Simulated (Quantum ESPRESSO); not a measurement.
# Cl-SiSi-Cl chair, 1 layer: a series in biaxial strain, part 6 of 7

Aim: how the results for Cl-SiSi-Cl chair, 1 layer change with biaxial strain.

Quantum ESPRESSO 7.5; plane-wave DFT, PBE, GBRV ultrasoft pseudopotentials.

So far. Step 6 (Bands along a path, -4 %): Along this path the valence top lies at Γ and the conduction bottom at Γ. Step 7 (Relaxation with pw.x, -3 %): The relaxation lowers the energy by 2 meV an atom.

**9. Relaxation with pw.x, 3 %**

Contents of m7.relax.in:

```
&control
  prefix = 'm7.relax'
  outdir = './out'
  pseudo_dir = './pseudo'
  nstep = 40
  forc_conv_thr = 0.0003
  calculation = 'relax'
  tstress = .true.
/
&system
  ibrav = 0
  nat = 4
  ntyp = 2
  ecutwfc = 50
  ecutrho = 250
  occupations = 'smearing'
  smearing = 'fd'
  degauss = 0.002
/
&electrons
  conv_thr = 1e-09
  mixing_beta = 0.4
  electron_maxstep = 120
  mixing_mode = 'plain'
/
&ions
/
ATOMIC_SPECIES
  Cl  35.4500  cl_pbe_v1.4.uspp.F.UPF
  Si  28.0850  si_pbe_v1.uspp.F.UPF
CELL_PARAMETERS angstrom
  4.06195617825000 0.00000000000000 0.00000000000000
  -2.03097808964000 3.51775723973000 0.00000000000000
  0.00000000000000 0.00000000000000 20.00000000000000
ATOMIC_POSITIONS crystal
  Cl  0.666666666700 0.333333333300 0.377944611900
  Si  0.666666666700 0.333333333300 0.481954153400
  Si  0.333333333300 0.666666666700 0.518045846600
  Cl  0.333333333300 0.666666666700 0.622055388100
K_POINTS automatic
  12 12 1 0 0 0
```

Started as:

```console
$ OMP_NUM_THREADS=1 mpirun -n 4 pw.x -nk 4 -in m7.relax.in > m7.relax.out
```

Log:

```text
[banner, memory and clock lines left out]
Program PWSCF v.7.5 starts
[...]
Message from routine setup:
[...]
number of electrons       =        22.00
     number of Kohn-Sham states=           15
     kinetic-energy cutoff     =      50.0000  Ry
     charge density cutoff     =     250.0000  Ry
[...]
number of k points=    19  Fermi-Dirac smearing, width (Ry)=  0.0020
[...]
Dense  grid:   128813 G-vectors     FFT dimensions: (  40,  40, 192)
[...]
negative rho (up, down):  3.056E-02 0.000E+00
     Starting wfcs are   16 randomized atomic wfcs
[...]
negative rho (up, down):  3.061E-02 0.000E+00
[...]
estimated scf accuracy    <       0.08745557 Ry
[...]
negative rho (up, down):  3.025E-02 0.000E+00
[...]
estimated scf accuracy    <       0.02199617 Ry
[...]
negative rho (up, down):  2.996E-02 0.000E+00
[...]
estimated scf accuracy    <       0.00356787 Ry
[...]
negative rho (up, down):  2.972E-02 0.000E+00
[...]
estimated scf accuracy    <       0.00039368 Ry
[...]
negative rho (up, down):  2.968E-02 0.000E+00
[...]
estimated scf accuracy    <       0.00003154 Ry
[...]
negative rho (up, down):  2.964E-02 0.000E+00
[...]
estimated scf accuracy    <       0.00000318 Ry
[...]
negative rho (up, down):  2.963E-02 0.000E+00
[...]
estimated scf accuracy    <       0.00000022 Ry
[...]
negative rho (up, down):  2.962E-02 0.000E+00
[...]
estimated scf accuracy    <       0.00000002 Ry
[...]
negative rho (up, down):  2.962E-02 0.000E+00
[...]
estimated scf accuracy    <          8.7E-09 Ry
[...]
negative rho (up, down):  2.962E-02 0.000E+00
[...]
estimated scf accuracy    <          2.4E-09 Ry
[...]
negative rho (up, down):  2.962E-02 0.000E+00
[...]
estimated scf accuracy    <          1.6E-09 Ry
[...]
negative rho (up, down):  2.962E-02 0.000E+00
[...]
the Fermi energy is    -2.0804 ev
!    total energy              =     -85.97070783 Ry
     estimated scf accuracy    <          7.5E-10 Ry
     smearing contrib. (-TS)   =      -0.00000000 Ry
     internal energy E=F+TS    =     -85.97070783 Ry
[...]
one-electron contribution =    -330.84227569 Ry
     hartree contribution      =     169.45178034 Ry
     xc contribution           =     -27.36973018 Ry
     ewald contribution        =     102.78951770 Ry
     convergence has been achieved in  12 iterations
     negative rho (up, down):  2.962E-02 0.000E+00
[...]
Total force =     0.014216     Total SCF correction =     0.000098
[...]
negative rho (up, down):  2.962E-02 0.000E+00
[...]
negative rho (up, down):  2.964E-02 0.000E+00
[...]
negative rho (up, down):  2.964E-02 0.000E+00
[...]
estimated scf accuracy    <       0.00002975 Ry
[...]
negative rho (up, down):  2.963E-02 0.000E+00
[...]
estimated scf accuracy    <       0.00000457 Ry
[...]
negative rho (up, down):  2.963E-02 0.000E+00
[...]
estimated scf accuracy    <       0.00000089 Ry
[...]
negative rho (up, down):  2.963E-02 0.000E+00
[...]
estimated scf accuracy    <       0.00000008 Ry
[...]
negative rho (up, down):  2.963E-02 0.000E+00
[...]
estimated scf accuracy    <       0.00000004 Ry
[...]
negative rho (up, down):  2.963E-02 0.000E+00
[...]
the Fermi energy is    -2.1631 ev
!    total energy              =     -85.97085486 Ry
     estimated scf accuracy    <          5.3E-10 Ry
     smearing contrib. (-TS)   =      -0.00000000 Ry
     internal energy E=F+TS    =     -85.97085486 Ry
[...]
one-electron contribution =    -330.81745735 Ry
     hartree contribution      =     169.43485186 Ry
     xc contribution           =     -27.36690952 Ry
     ewald contribution        =     102.77866016 Ry
     convergence has been achieved in   6 iterations
     negative rho (up, down):  2.963E-02 0.000E+00
[...]
Total force =     0.007572     Total SCF correction =     0.000016
[...]
negative rho (up, down):  2.963E-02 0.000E+00
[...]
negative rho (up, down):  2.959E-02 0.000E+00
[...]
negative rho (up, down):  2.961E-02 0.000E+00
[...]
estimated scf accuracy    <       0.00002661 Ry
[...]
negative rho (up, down):  2.961E-02 0.000E+00
[...]
estimated scf accuracy    <       0.00001261 Ry
[...]
negative rho (up, down):  2.962E-02 0.000E+00
[...]
estimated scf accuracy    <       0.00000179 Ry
[...]
negative rho (up, down):  2.962E-02 0.000E+00
[...]
estimated scf accuracy    <       0.00000046 Ry
[...]
negative rho (up, down):  2.962E-02 0.000E+00
[...]
estimated scf accuracy    <       0.00000014 Ry
[...]
negative rho (up, down):  2.962E-02 0.000E+00
[...]
estimated scf accuracy    <       0.00000005 Ry
[...]
negative rho (up, down):  2.962E-02 0.000E+00
[...]
estimated scf accuracy    <          1.6E-09 Ry
[...]
negative rho (up, down):  2.962E-02 0.000E+00
[...]
estimated scf accuracy    <          3.7E-10 Ry
[...]
negative rho (up, down):  2.962E-02 0.000E+00
[...]
estimated scf accuracy    <          3.3E-11 Ry
[...]
negative rho (up, down):  2.962E-02 0.000E+00
[...]
the Fermi energy is    -2.2419 ev
!    total energy              =     -85.97094033 Ry
     estimated scf accuracy    <          1.3E-11 Ry
     smearing contrib. (-TS)   =      -0.00000000 Ry
     internal energy E=F+TS    =     -85.97094033 Ry
[...]
one-electron contribution =    -331.14112751 Ry
     hartree contribution      =     169.59268762 Ry
     xc contribution           =     -27.36694262 Ry
     ewald contribution        =     102.94444218 Ry
     convergence has been achieved in  10 iterations
     negative rho (up, down):  2.962E-02 0.000E+00
[...]
Total force =     0.005634     Total SCF correction =     0.000013
[...]
negative rho (up, down):  2.962E-02 0.000E+00
[...]
negative rho (up, down):  2.967E-02 0.000E+00
[...]
negative rho (up, down):  2.969E-02 0.000E+00
[...]
estimated scf accuracy    <       0.00000515 Ry
[...]
negative rho (up, down):  2.971E-02 0.000E+00
[...]
estimated scf accuracy    <       0.00000128 Ry
[...]
negative rho (up, down):  2.971E-02 0.000E+00
[...]
estimated scf accuracy    <       0.00000010 Ry
[...]
negative rho (up, down):  2.972E-02 0.000E+00
[...]
estimated scf accuracy    <          9.5E-09 Ry
[...]
negative rho (up, down):  2.972E-02 0.000E+00
[...]
estimated scf accuracy    <          1.2E-09 Ry
[...]
negative rho (up, down):  2.972E-02 0.000E+00
[...]
estimated scf accuracy    <          8.1E-11 Ry
[...]
negative rho (up, down):  2.972E-02 0.000E+00
[...]
the Fermi energy is    -2.2335 ev
!    total energy              =     -85.97098605 Ry
     estimated scf accuracy    <          7.5E-12 Ry
     smearing contrib. (-TS)   =      -0.00000000 Ry
     internal energy E=F+TS    =     -85.97098605 Ry
[...]
one-electron contribution =    -331.65078679 Ry
     hartree contribution      =     169.84601205 Ry
     xc contribution           =     -27.36966699 Ry
     ewald contribution        =     103.20345568 Ry
     convergence has been achieved in   7 iterations
     negative rho (up, down):  2.972E-02 0.000E+00
[...]
Total force =     0.005103     Total SCF correction =     0.000001
[...]
negative rho (up, down):  2.972E-02 0.000E+00
[...]
negative rho (up, down):  2.970E-02 0.000E+00
[...]
negative rho (up, down):  2.973E-02 0.000E+00
[...]
estimated scf accuracy    <       0.00001267 Ry
[...]
negative rho (up, down):  2.974E-02 0.000E+00
[...]
estimated scf accuracy    <       0.00000189 Ry
[...]
negative rho (up, down):  2.976E-02 0.000E+00
[...]
estimated scf accuracy    <       0.00000046 Ry
[...]
negative rho (up, down):  2.976E-02 0.000E+00
[...]
estimated scf accuracy    <       0.00000005 Ry
[...]
negative rho (up, down):  2.977E-02 0.000E+00
[...]
estimated scf accuracy    <          3.1E-09 Ry
[...]
negative rho (up, down):  2.977E-02 0.000E+00
[...]
estimated scf accuracy    <          1.6E-10 Ry
[...]
negative rho (up, down):  2.977E-02 0.000E+00
[...]
estimated scf accuracy    <          7.1E-11 Ry
[...]
negative rho (up, down):  2.977E-02 0.000E+00
[...]
the Fermi energy is    -2.2242 ev
!    total energy              =     -85.97101866 Ry
     estimated scf accuracy    <          2.5E-12 Ry
     smearing contrib. (-TS)   =      -0.00000000 Ry
     internal energy E=F+TS    =     -85.97101866 Ry
[...]
one-electron contribution =    -332.35987563 Ry
     hartree contribution      =     170.20046770 Ry
     xc contribution           =     -27.37460630 Ry
     ewald contribution        =     103.56299557 Ry
     convergence has been achieved in   8 iterations
     negative rho (up, down):  2.977E-02 0.000E+00
[...]
Total force =     0.002536     Total SCF correction =     0.000004
[...]
negative rho (up, down):  2.977E-02 0.000E+00
[...]
negative rho (up, down):  2.974E-02 0.000E+00
[...]
negative rho (up, down):  2.975E-02 0.000E+00
[...]
estimated scf accuracy    <       0.00000283 Ry
[...]
negative rho (up, down):  2.976E-02 0.000E+00
[...]
estimated scf accuracy    <       0.00000044 Ry
[...]
negative rho (up, down):  2.976E-02 0.000E+00
[...]
estimated scf accuracy    <       0.00000004 Ry
[...]
negative rho (up, down):  2.976E-02 0.000E+00
[...]
estimated scf accuracy    <       0.00000001 Ry
[...]
negative rho (up, down):  2.976E-02 0.000E+00
[...]
estimated scf accuracy    <          4.3E-10 Ry
[...]
negative rho (up, down):  2.976E-02 0.000E+00
[...]
estimated scf accuracy    <          2.1E-11 Ry
[...]
negative rho (up, down):  2.976E-02 0.000E+00
[...]
estimated scf accuracy    <          1.2E-11 Ry
[...]
negative rho (up, down):  2.976E-02 0.000E+00
[...]
the Fermi energy is    -2.2226 ev
!    total energy              =     -85.97102312 Ry
     estimated scf accuracy    <          1.2E-13 Ry
     smearing contrib. (-TS)   =      -0.00000000 Ry
     internal energy E=F+TS    =     -85.97102312 Ry
[...]
one-electron contribution =    -332.54923503 Ry
     hartree contribution      =     170.29590196 Ry
     xc contribution           =     -27.37638442 Ry
     ewald contribution        =     103.65869437 Ry
     convergence has been achieved in   8 iterations
     negative rho (up, down):  2.976E-02 0.000E+00
[...]
Total force =     0.000608     Total SCF correction =     0.000000
[...]
negative rho (up, down):  2.976E-02 0.000E+00
[...]
negative rho (up, down):  2.976E-02 0.000E+00
[...]
negative rho (up, down):  2.976E-02 0.000E+00
[...]
estimated scf accuracy    <       0.00000015 Ry
[...]
negative rho (up, down):  2.976E-02 0.000E+00
[...]
estimated scf accuracy    <       0.00000003 Ry
[...]
negative rho (up, down):  2.976E-02 0.000E+00
[...]
estimated scf accuracy    <          4.7E-09 Ry
[...]
negative rho (up, down):  2.976E-02 0.000E+00
[...]
estimated scf accuracy    <          8.0E-10 Ry
[...]
negative rho (up, down):  2.976E-02 0.000E+00
[...]
estimated scf accuracy    <          4.9E-11 Ry
[...]
negative rho (up, down):  2.976E-02 0.000E+00
[...]
estimated scf accuracy    <          2.7E-11 Ry
[...]
negative rho (up, down):  2.976E-02 0.000E+00
[...]
the Fermi energy is    -2.2229 ev
!    total energy              =     -85.97102341 Ry
     estimated scf accuracy    <          2.7E-12 Ry
     smearing contrib. (-TS)   =      -0.00000000 Ry
     internal energy E=F+TS    =     -85.97102341 Ry
[...]
one-electron contribution =    -332.55126713 Ry
     hartree contribution      =     170.29722452 Ry
     xc contribution           =     -27.37658124 Ry
     ewald contribution        =     103.65960044 Ry
     convergence has been achieved in   7 iterations
     negative rho (up, down):  2.976E-02 0.000E+00
[...]
Total force =     0.000041     Total SCF correction =     0.000005
[...]
negative rho (up, down):  2.976E-02 0.000E+00
[...]
```

Run time: 3.1 min. Hardware: 4 MPI ranks of Intel Xeon Platinum 8488C (Sapphire Rapids), shared host; peak memory 0.94 GiB.

The steps of the relaxation:

| step | energy less that of the first step (eV) | largest force (eV/Å) |
| --- | --- | --- |
| 1 | 0.0000 | 0.2583 |
| 2 | -0.0020 | 0.1203 |
| 3 | -0.0032 | 0.1023 |
| 4 | -0.0038 | 0.0857 |
| 5 | -0.0042 | 0.0336 |
| 6 | -0.0043 | 0.0099 |
| 7 | -0.0043 | 0.0007 |

The atoms that moved most (Å):

| atom | dx | dy | dz | length |
| --- | --- | --- | --- | --- |
| Si2 | 0.000 | 0.000 | 0.017 | 0.017 |
| Si3 | 0.000 | 0.000 | -0.017 | 0.017 |
| Cl4 | 0.000 | 0.000 | -0.013 | 0.013 |
| Cl1 | 0.000 | 0.000 | 0.013 | 0.013 |

The relaxation lowers the energy by 1 meV an atom.

This step gave:

| Property | Result |
| --- | --- |
| free energy | -1169.6954 eV |
| Fermi energy | -2.223 eV |

**10. Ground state, 3 %**

Contents of m7.scf.in:

```
&control
  prefix = 'm7.scf'
  outdir = './out'
  pseudo_dir = './pseudo'
  calculation = 'scf'
  tprnfor = .true.
/
&system
  ibrav = 0
  nat = 4
  ntyp = 2
  ecutwfc = 40
  ecutrho = 200
  occupations = 'smearing'
  smearing = 'fd'
  degauss = 0.002
  nbnd = 15
/
&electrons
  conv_thr = 1e-09
  mixing_beta = 0.4
  electron_maxstep = 120
  mixing_mode = 'plain'
/
ATOMIC_SPECIES
  Cl  35.4500  cl_pbe_v1.4.uspp.F.UPF
  Si  28.0850  si_pbe_v1.uspp.F.UPF
CELL_PARAMETERS angstrom
  4.06195617825000 0.00000000000000 0.00000000000000
  -2.03097808964000 3.51775723973000 0.00000000000000
  0.00000000000000 0.00000000000000 20.00000000000000
ATOMIC_POSITIONS crystal
  Cl  0.666666666700 0.333333333300 0.378599632100
  Si  0.666666666700 0.333333333300 0.482810905700
  Si  0.333333333300 0.666666666700 0.517189094300
  Cl  0.333333333300 0.666666666700 0.621400367900
K_POINTS automatic
  12 12 1 0 0 0
```

Started as:

```console
$ OMP_NUM_THREADS=1 mpirun -n 4 pw.x -nk 4 -in m7.scf.in > m7.scf.out
```

Log:

```text
[banner, memory and clock lines left out]
Program PWSCF v.7.5 starts
[...]
Message from routine setup:
[...]
number of electrons       =        22.00
     number of Kohn-Sham states=           15
     kinetic-energy cutoff     =      40.0000  Ry
     charge density cutoff     =     200.0000  Ry
[...]
number of k points=    19  Fermi-Dirac smearing, width (Ry)=  0.0020
[...]
Dense  grid:    92151 G-vectors     FFT dimensions: (  36,  36, 180)
[...]
negative rho (up, down):  3.064E-02 0.000E+00
     Starting wfcs are   16 randomized atomic wfcs
[...]
negative rho (up, down):  3.105E-02 0.000E+00
[...]
estimated scf accuracy    <       0.08902438 Ry
[...]
negative rho (up, down):  3.094E-02 0.000E+00
[...]
estimated scf accuracy    <       0.02225616 Ry
[...]
negative rho (up, down):  3.076E-02 0.000E+00
[...]
estimated scf accuracy    <       0.00382869 Ry
[...]
negative rho (up, down):  3.057E-02 0.000E+00
[...]
estimated scf accuracy    <       0.00040014 Ry
[...]
negative rho (up, down):  3.053E-02 0.000E+00
[...]
estimated scf accuracy    <       0.00003163 Ry
[...]
negative rho (up, down):  3.048E-02 0.000E+00
[...]
estimated scf accuracy    <       0.00000286 Ry
[...]
negative rho (up, down):  3.048E-02 0.000E+00
[...]
estimated scf accuracy    <       0.00000021 Ry
[...]
negative rho (up, down):  3.047E-02 0.000E+00
[...]
estimated scf accuracy    <       0.00000002 Ry
[...]
negative rho (up, down):  3.047E-02 0.000E+00
[...]
estimated scf accuracy    <          9.6E-09 Ry
[...]
negative rho (up, down):  3.047E-02 0.000E+00
[...]
estimated scf accuracy    <          2.9E-09 Ry
[...]
negative rho (up, down):  3.047E-02 0.000E+00
[...]
estimated scf accuracy    <          2.8E-09 Ry
[...]
negative rho (up, down):  3.047E-02 0.000E+00
[...]
the Fermi energy is    -2.2228 ev
!    total energy              =     -85.97090300 Ry
     estimated scf accuracy    <          8.7E-10 Ry
     smearing contrib. (-TS)   =      -0.00000000 Ry
     internal energy E=F+TS    =     -85.97090300 Ry
[...]
one-electron contribution =    -332.55065396 Ry
     hartree contribution      =     170.29679167 Ry
     xc contribution           =     -27.37664115 Ry
     ewald contribution        =     103.65960044 Ry
     convergence has been achieved in  12 iterations
     negative rho (up, down):  3.047E-02 0.000E+00
[...]
Total force =     0.000013     Total SCF correction =     0.000105
[...]
```

Run time: 21 s. Hardware: 4 MPI ranks; peak memory 0.53 GiB; 84 s of CPU time.

Read from the output:

- free energy: -1169.6937 eV
- valence top, on the run's zero: -2.814 eV
- conduction bottom, on the run's zero: -1.684 eV
- gap by band count: 1.130 eV

(Continued in part 7 of 7.)

[Logs are printed without paths, hosts, clocks, repeated set-up lines and the standing remarks that a program may print on its own settings, such as how far it seeks lower states.]

[Hosts, paths, dates, database ids (printed as entryN), source tags and the programs' standing remarks are cut or masked in the printed files.]

[Maps of the electrostatic potential energy from the unnamed code leave out the sawtooth potential of an applied field or a dipole correction, so their vacuum need not be flat; planar profiles and work functions include it.]
